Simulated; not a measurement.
# Phonons of SrZnIn in the AlB2 type, part 3 of 3

Question: is the lattice of SrZnIn in the AlB2 type stable, and if so, what are its coupling constant and resistivity?

DFT LDA, scalar-relativistic, plane waves, PAW; PAW set soft_1.

So far, highest frequency, solved or plainly interpolated (cm⁻¹): step 5 (phonons: q 2×2×2, k 4×4×4) 177. Also lowest on path (cm⁻¹): step 5 -59.7. The relaxed cell has a = 4.725, c = 3.879 Å (conventional setting).

The structure was built from a prototype and need not be the compound's stable phase.

## (6) Lattice stability: q 3×3×2, k 6×6×6

An imaginary mode on so few k-points may come from the sampling, so the phonons are repeated with another q and k mesh.

The input, input.yaml:

```yaml
crystal:
  lattice:
    - [4.7249879918, 0.0, 0.0]
    - [-2.3624939959, 4.0919596335, 0.0]
    - [0.0, 0.0, 3.87887983]
  atoms:
    - { symbol: Sr, position: [0.0, 0.0, 0.0] }
    - { symbol: In, position: [0.3333333333, 0.6666666667, 0.5] }
    - { symbol: Zn, position: [0.6666666667, 0.3333333333, 0.5] }
kpoints:
  mp_grid: { grid: [6, 6, 6] }
hamiltonian:
  xc: lda
  pseudopotentials: { kind: paw, paw: { folder: soft_1 }, xc_functional: pbe }
scf:
  occupations: { method: methfessel_paxton, width: 0.2 }
output:
  eigenvalues: true
phonons:
  method: dfpt
  qmesh: [3, 3, 2]
  temperatures: { t_max: 1000, t_step: 50 }
  qpath:
    path:
      - [[0.0, 0.0, 0.0], [0.5, 0.0, 0.0], [0.33333333, 0.33333333, 0.0], [0.0, 0.0, 0.0], [0.0, 0.0, 0.5], [0.5, 0.0, 0.5], [0.33333333, 0.33333333, 0.5], [0.0, 0.0, 0.5]]
      - [[0.5, 0.0, 0.5], [0.5, 0.0, 0.0]]
      - [[0.33333333, 0.33333333, 0.5], [0.33333333, 0.33333333, 0.0]]
    npoints: 10
```

Launch:

```bash
$ dft run input.yaml --threads 4 --pin off --max-ram 12288MiB --backend cpu --events-out ev --progress --plain --runs-dir out
```

Numbers of over 12 decimals in the logs are rounded to 6 here.

The log of the run:

```text
[...]
Crystal: 3 atoms, lattice volume = 74.996 Å³
Basis set: ecut = 420 eV, 1423 PW (Γ), exchange–correlation on 64×64×54 points (8 copies of the dense FFT grid, shifted against one another)
Bands: 22, of which v1, the nominal top of the filled ones, is band 18 counted from 1 (17 counted from 0)
Symmetry: 12 space group operations
k-points: 28 of 216 (time reversal used)
[...]
SCF iter   1: F=—  HF=-12150.101181 eV  |F-HF|=—  |Δ(HF+E_count)|=         —  Δρ=6.43e-2  dr2=3.47e0  ethr=3.10e-3  ⟨swp⟩=7.9  Hψ=3764  notcnv=0
[...]
SCF iter  13: F=-12148.973692 eV  HF=-12148.973692 eV  |F-HF|=7.28e-12  |Δ(HF+E_count)|=  2.91e-11  S|Δr|=    0.00e0  Δρ=9.20e-8  dr2=6.66e-12  ethr=1.00e-12  ⟨swp⟩=8.1  Hψ=3436  notcnv=0
SCF 1 converged in 13 iterations: F = -12148.973692 eV  dr2 = 6.66e-12
[...]
SCF converged after 13 iterations
[...]
Free energy (F): -12148.973692 eV
[...]
Internal energy: -12148.976176 eV  (E = F + TS)
E sigma→0 (E₀):  -12148.974313 eV
Entropy (-TS):   0.002484 eV (0.828 meV/atom)
Fermi energy:    9.280198 eV
[...]
--- Band table (eV; the first three rows and the last of 28) ---
  k-point 0: bands = [... 14 lower, 2.0689, 8.8723, 8.8723, 9.9234, 10.4820, 11.6649, 13.2363, 13.2363]
  k-point 1: bands = [... 14 lower, 2.1613, 9.1645, 9.1645, 9.2456, 10.1677, 11.9641, 12.1047, 12.1047]
  k-point 2: bands = [... 14 lower, 2.6551, 7.1336, 9.9830, 9.9830, 10.8810, 11.1618, 11.1618, 13.4375]
  k-point 27: bands = [... 14 lower, 4.3781, 5.0856, 8.2973, 8.3016, 9.0232, 12.3968, 13.6820, 13.7101]
[...]
ASR residual: 1.365e-4 → 0.000e0 eV/Å²; symmetrization residual: 1.029e-5 eV/Å²
  ASR residual per site (eV/Å²): 1.36e-4 3.13e-5 1.01e-4
  Γ frequencies (cm⁻¹): 0.00 0.00 0.00 97.06 123.07 123.07 124.39 165.34 165.34
--- Phonons (arbitrary-q DFPT): 6 irreducible q on the 3×3×2 mesh ---
[...]
interpolated dispersion: 93 rows × 9 modes
[...]
```

It took 2.4 min on 4 threads of Arm Neoverse V1, shared host; peak memory 0.71 GiB.

This step gave:

* share of imaginary modes in the plain interpolation between solved wavevectors: 0.0468
* highest frequency, solved or plainly interpolated: 178.1 cm⁻¹

Solved on the 3×3×2 mesh alone; all other wavevectors are interpolated. The phonon branches at the labelled points (cm⁻¹):

```
    point  branch 1  branch 2  branch 3  branch 4  branch 5  branch 6  branch 7  branch 8  branch 9
        Γ         0         0         0        97       123       123       124       165       165
  halfway        46        47        80        96       114       115       117       165       172
        M        72        74        91       100       100       102       136       149       177
  halfway        73        75        90        97        99       100       141       151       172
        K        76        78        91        94        95        98       149       154       164
  halfway        52        53        89        95       110       114       115       166       171
        Γ         0         0         0        97       123       123       124       165       165
  halfway        25        46        46        83       116       116       121       166       166
        A        22        67        73        73       104       104       119       166       166
  halfway       -43        61        80        83       104       118       131       161       166
        L       -55        58        87        95       105       124       130       162       165
  halfway       -52        54        87       103       108       122       128       147       175
        H       -49        51        88       112       114       119       123       137       178
  halfway       -46        59        81        88       105       119       132       156       170
        A        22        67        73        73       104       104       119       166       166
jump to L       -55        58        87        95       105       124       130       162       165
  halfway        29        77        80        97       102       114       137       153       172
        M        72        74        91       100       100       102       136       149       177
jump to H       -49        51        88       112       114       119       123       137       178
  halfway        37        71        88        92       108       109       141       148       171
        K        76        78        91        94        95        98       149       154       164
```

The phonon branches as a text plot (rows in cm⁻¹):

```
    173 |  *******   ****                *******      *********
    164 |*****    ***********************       ******         **
    154 |     * ****                     *    **     ****     ***
    144 |      * **                       *  *           * ******
    134 |      **   *               ****   ** ***   ******* *
    125 |**   *      *  *******   ** **********  ** *     **
    115 |  ***        ***    ***** **      **  **  * ***  ***
    105 |    ****    **         ***********  *******************
     96 |********************         ***     *     ******   * **
     86 |       **           *      *************   ** **********
     76 |   *  ******  *      ** ****          *****  ****    ***
     66 |  * **      *         *****             *****  *    * *
     57 |    *        * *     *     *******  ****         ***
     47 |   *          *                   **          *      *
     37 | **            **   *                               *
     27 |                *  * ***                     *
     18 |**              *  **   **               **
      8 |*                 *
     -2 |                 *
    -11 |
    -21 |                                        *
    -31 |                          *                        *
    -41 |                           *           *    *     *
    -50 |                            ***********    *     *
         Γ     M   K      Γ      A      L  H      A|L    M|H    K
```

Lowest modes at the softest wavevector of the mesh. The modes at q = (0.333, -0.333, 0.500) (shares of kinetic energy by element, %) (negative means imaginary):

```
mode  frequency (cm⁻¹)  Sr %  In %  Zn %
   1             -50.5    16    71    13
   2              58.7     1    19    80
   3              83.3     0    60    40
   4              89.2    33    50    17
   5             104.1   100     0     0
   6             121.7    83    10     7
```

Displacements in mode 1 (-50.5 cm⁻¹), the largest set to 1, in the home cell (x, y, z of the real part, then of the imaginary part):
```
Sr1 -0.44  0.26  0.00  0.16 -0.09  0.00
In2  0.00  0.00  0.97  0.00  0.00  0.24
Zn3  0.00  0.00 -0.28  0.00  0.00  0.49
```

Displacements in mode 6 (121.7 cm⁻¹), the largest set to 1, in the home cell (x, y, z of the real part, then of the imaginary part):
```
Sr1  1.00 -0.58  0.00  0.01 -0.01  0.00
In2  0.00  0.00  0.29  0.00  0.00  0.20
Zn3  0.00  0.00 -0.29  0.00  0.00  0.26
```

The modes has structure finer than the step of the table below, so its rows give means over 5 cm⁻¹, whole bins alone (the curve runs from -64.2 to 193 cm⁻¹). Peaks (cm⁻¹: height): In -44.8: 0.0126, -31.8: 0.0110, 73.3: 0.0320, 86.2: 0.0373, 94.3: 0.0364, 131.5: 0.0172, 170.3: 0.0441; Sr 107.3: 0.0963; Zn 89.5: 0.0376, 108.9: 0.0209, 131.5: 0.0204, 170.3: 0.0604.

Phonopy on the run's constants, 13x13x15 mesh, Gaussian sigma 2.0 cm⁻¹. Table of modes by wavenumber; means over each step; values in 1/cm⁻¹/cell:

```
wavenumber (cm⁻¹)       In       Sr       Zn
              -60   1.0e-4   2.2e-5   1.6e-5
              -55  0.00330   7.0e-4   4.4e-4
              -50   0.0105  0.00215  0.00124
              -45   0.0120  0.00248  0.00155
              -40  0.00647  0.00132   9.4e-4
              -35  0.00637  0.00140  0.00117
              -30  0.00975  0.00219  0.00162
              -25  0.00528  0.00103   8.1e-4
              -20  0.00189   3.4e-4   4.0e-4
              -15  0.00163   4.9e-4   5.1e-4
              -10  0.00218   7.6e-4   7.0e-4
               -5  0.00152   5.1e-4   4.5e-4
                0   2.5e-4   1.1e-4   9.0e-5
                5   8.5e-4   3.3e-4   2.8e-4
               10  0.00347  0.00130  0.00118
               15  0.00571  0.00194  0.00172
               20  0.00622  0.00209  0.00158
               25  0.00595  0.00210  0.00148
               30  0.00598  0.00264  0.00183
               35  0.00432  0.00220  0.00161
               40  0.00709  0.00352  0.00257
               45  0.00967  0.00395  0.00280
               50   0.0112  0.00510  0.00525
               55   0.0113  0.00544   0.0146
               60   0.0184  0.00712   0.0245
               65   0.0213  0.00835   0.0245
               70   0.0278   0.0115   0.0230
               75   0.0296   0.0117   0.0226
               80   0.0255  0.00663   0.0235
               85   0.0342  0.00997   0.0333
               90   0.0325   0.0189   0.0366
               95   0.0339   0.0303   0.0237
              100   0.0184   0.0382   0.0131
              105   0.0111   0.0821   0.0181
              110   0.0114   0.0844   0.0199
              115   0.0108   0.0587   0.0166
              120   0.0115   0.0519   0.0131
              125   0.0114   0.0361   0.0120
              130   0.0159   0.0291   0.0183
              135   0.0131   0.0160   0.0107
              140  0.00619  0.00538  0.00534
              145  0.00368  0.00284  0.00749
              150  0.00645  0.00477   0.0196
              155   0.0126  0.00829   0.0277
              160   0.0182  0.00802   0.0306
              165   0.0315  0.00614   0.0475
              170   0.0412   0.0112   0.0569
              175   0.0189  0.00773   0.0246
              180  0.00174   9.0e-4  0.00216
              185   1.3e-5   8.0e-6   1.7e-5
              190        0        0        0
```

No LO-TO term; unit eigenvectors of the mass-weighted matrix. The modes at Γ (shares of kinetic energy by element, %):

```
mode  frequency (cm⁻¹)  symmetry  Sr %  In %  Zn %
   1               0.0   unnamed    33    43    24
   2               0.0   unnamed    33    43    24
   3               0.0   unnamed    33    43    24
   4              97.1      A2''     0    37    63
   5             123.1   unnamed    67    17    16
   6             123.1   unnamed    67    17    16
   7             124.4   unnamed    67    20    13
   8             165.3        E'     0    40    59
   9             165.3        E'     0    40    59
```

Displacements in mode 4 (97.1 cm⁻¹), the largest set to 1:
```
Sr1  0.00  0.00  0.01
In2  0.00  0.00 -0.58
Zn3  0.00  0.00  1.00
```

Displacements in mode 8 (165.3 cm⁻¹), the largest set to 1:
```
Sr1  0.00  0.07  0.00
In2  0.00 -0.62  0.00
Zn3  0.00  1.00  0.00
```

Among the solved wavevectors the lowest mode, translations apart, is -50.5 cm⁻¹, imaginary.

## (7) Phonons: Fermi–Dirac smearing of 0.3 eV

The phonons are repeated on the same meshes with a wide Fermi–Dirac smearing, to see whether the soft mode comes from sharp features of the Fermi surface.

Edit input.yaml of step 6 so:

```diff
@@ -15,3 +15,3 @@
 scf:
-  occupations: { method: methfessel_paxton, width: 0.2 }
+  occupations: { method: fermi_dirac, width: 0.3 }
 output:
```

The log of the run:

```text
band count auto-derived: 24 (N_el = 35.0; filled up to band 18; 22 by the electrons, moments and atoms)
[...]
Crystal: 3 atoms, lattice volume = 74.996 Å³
Basis set: ecut = 420 eV, 1423 PW (Γ), exchange–correlation on 64×64×54 points (8 copies of the dense FFT grid, shifted against one another)
Bands: 24, of which v1, the nominal top of the filled ones, is band 18 counted from 1 (17 counted from 0)
Symmetry: 12 space group operations
k-points: 28 of 216 (time reversal used)
[...]
SCF iter   1: F=—  HF=-12150.355477 eV  |F-HF|=—  |Δ(HF+E_count)|=         —  Δρ=6.40e-2  dr2=3.56e0  ethr=3.10e-3  ⟨swp⟩=7.6  Hψ=4011  notcnv=0
[...]
SCF iter  13: F=-12149.186932 eV  HF=-12149.186932 eV  |F-HF|=3.64e-12  |Δ(HF+E_count)|=    0.00e0  Δρ=2.80e-8  dr2=5.86e-13  ethr=1.00e-12  ⟨swp⟩=7.0  Hψ=3429  notcnv=0
SCF 1 converged in 13 iterations: F = -12149.186932 eV  dr2 = 5.86e-13
[...]
SCF converged after 13 iterations
Free energy (F): -12149.186932 eV
[...]
Internal energy: -12148.732696 eV  (E = F + TS)
E sigma→0 (E₀):  -12148.959814 eV
Entropy (-TS):   -0.454236 eV (-151.412 meV/atom)
Fermi energy:    9.266295 eV
[...]
--- Band table (eV; the first three rows and the last of 28) ---
  k-point 0: bands = [... 14 lower, 2.0695, 8.8604, 8.8604, 9.9049, 10.5071, 11.6523, 13.2296, 13.2296, ... 2 higher]
  k-point 1: bands = [... 14 lower, 2.1615, 9.1518, 9.1518, 9.2438, 10.1500, 11.9821, 12.1126, 12.1126, ... 2 higher]
  k-point 2: bands = [... 14 lower, 2.6454, 7.1285, 9.9665, 9.9665, 10.8621, 11.1721, 11.1721, 13.4396, ... 2 higher]
  k-point 27: bands = [... 14 lower, 4.3486, 5.0728, 8.2833, 8.2861, 9.0359, 12.4075, 13.6877, 13.7157, ... 2 higher]
[...]
ASR residual: 8.257e-4 → 0.000e0 eV/Å²; symmetrization residual: 1.318e-5 eV/Å²
  ASR residual per site (eV/Å²): 8.26e-4 1.14e-4 2.22e-4
  Γ frequencies (cm⁻¹): 0.00 0.00 0.00 91.23 122.14 125.73 125.73 162.83 162.83
--- Phonons (arbitrary-q DFPT): 6 irreducible q on the 3×3×2 mesh ---
[...]
interpolated dispersion: 93 rows × 9 modes
[...]
```

Elapsed: 2.4 min, on 4 threads; peak memory 0.74 GiB; 9.2 min of CPU time.

This step gave:

```yaml
share_of_imaginary_modes_in_the_plain_interpolation_between_solved_wavevectors: 0.0347
highest_frequency_solved_or_plainly_interpolated: 177.4 cm⁻¹
```

Solved on the 3×3×2 mesh alone; all other wavevectors are interpolated. Phonon branches along the path, in cm⁻¹:

```
    point  branch 1  branch 2  branch 3  branch 4  branch 5  branch 6  branch 7  branch 8  branch 9
        Γ         0         0         0        91       122       126       126       163       163
  halfway        46        46        76        90       114       115       115       161       169
        M        70        73        86        96        99       103       130       142       174
  halfway        70        74        86        94        97       101       136       146       169
        K        71        76        86        92        96        99       146       147       162
  halfway        51        52        85        89       109       112       115       162       168
        Γ         0         0         0        91       122       126       126       163       163
  halfway        38        47        47        72       119       119       125       164       164
        A        42        46        74        74       106       106       132       164       164
  halfway       -24        44        80        83       104       116       134       159       163
        L       -44        43        85        94       105       122       126       161       162
  halfway       -41        39        85       102       108       121       125       145       173
        H       -37        34        86       110       114       119       121       136       177
  halfway       -30        42        81        87       105       117       134       153       167
        A        42        46        74        74       106       106       132       164       164
jump to L       -44        43        85        94       105       122       126       161       162
  halfway        35        68        78        96       101       112       131       151       169
        M        70        73        86        96        99       103       130       142       174
jump to H       -37        34        86       110       114       119       121       136       177
  halfway        41        63        87        88       109       109       138       143       169
        K        71        76        86        92        96        99       146       147       162
```

The phonon branches as a text plot (rows in cm⁻¹):

```
    173 |   ******                       ******       ********
    164 |****     ***********************      *******        ***
    154 |    **     **                  *      **    **
    145 |      *****                     **   *        ***   ****
    136 |       **               *****     *********   *  ****
    127 |**    *    *    ********     ***** **      *** ** **
    117 |******      *****   **     *************   **    ***
    108 |    **      **        ********************** *** * ***
     99 |    **********                 **           ***** **  **
     90 |*******************         ******** **    *    ********
     80 |         **        **     ****      *****  *** *     **
     71 |   * ******** *        ***              ***  ****    ***
     62 |  * **      **       **                        *    *
     53 |               *     * *                   **      * *
     43 |   *          *      ************    ******   *   * *
     34 | **            **   *            ****   *    *   *
     25 |                *  *      *
     16 |**
      6 |*                 *
     -3 |                 *
    -12 |                                                   *
    -21 |                           *           *
    -31 |                            *         *     *     *
    -40 |                             *********     *     *
         Γ     M   K      Γ      A      L  H      A|L    M|H    K
```

Lowest modes at the softest wavevector of the mesh. Modes at q = (-0.333, -0.333, 0.500), with each element's share of the kinetic energy (negative means imaginary):

```
mode  frequency (cm⁻¹)  Sr %  In %  Zn %
   1             -37.2    17    83     0
   2              34.2     6     0    94
   3              85.6    20    64    15
   4             110.5    94     0     6
   5             114.2    55     1    44
   6             118.7     0   100     0
```

Displacements in mode 1 (-37.2 cm⁻¹), the largest set to 1, in the home cell (x, y, z of the real part, then of the imaginary part):
```
Sr1 0.00 0.37 0.00 0.37 0.00 0.00
In2 0.00 0.00 1.00 0.00 0.00 0.00
Zn3 0.00 0.00 0.00 0.00 0.00 0.00
```

Displacements in mode 2 (34.2 cm⁻¹), the largest set to 1, in the home cell (x, y, z of the real part, then of the imaginary part):
```
Sr1  0.13  0.08  0.00 -0.08  0.13  0.00
In2  0.00  0.00  0.00  0.00  0.00  0.00
Zn3  0.00  0.00  1.00  0.00  0.00  0.00
```

Among the solved wavevectors the lowest mode, translations apart, is -37.2 cm⁻¹, imaginary.

## (8) Summary of results

- phonon run of the rows without a label of their own: LDA, q 3×3×2, k 6×6×6
- softest mode on the q mesh: -50.5 cm⁻¹ at q = (0.333, -0.333, 0.5)
- highest frequency, solved or plainly interpolated: 178 cm⁻¹

In words: The lattice is dynamically unstable at this level: a mode at q = (0.333, -0.333, 0.5) is imaginary, 50.5i cm⁻¹, so no harmonic coupling constant or resistivity is defined for this structure. These meshes are coarse, and single modes of a metal can move by tens of cm⁻¹ with the k mesh. The coarser mesh found an imaginary mode at another wavevector, which this mesh lacks. The phonon runs are not spin-polarised. The PAW files were made for PBE; under other functionals the run regenerates their frozen core. The structure was built by hand as an ordered model, and its stability against other phases was not tested.

[Logs are printed without paths, hosts, clocks, repeated set-up lines and the standing remarks that a program may print on its own settings, such as how far it seeks lower states.]

[Hosts, paths, dates, database ids (printed as entryN), source tags and the programs' standing remarks are cut or masked in the printed files.]
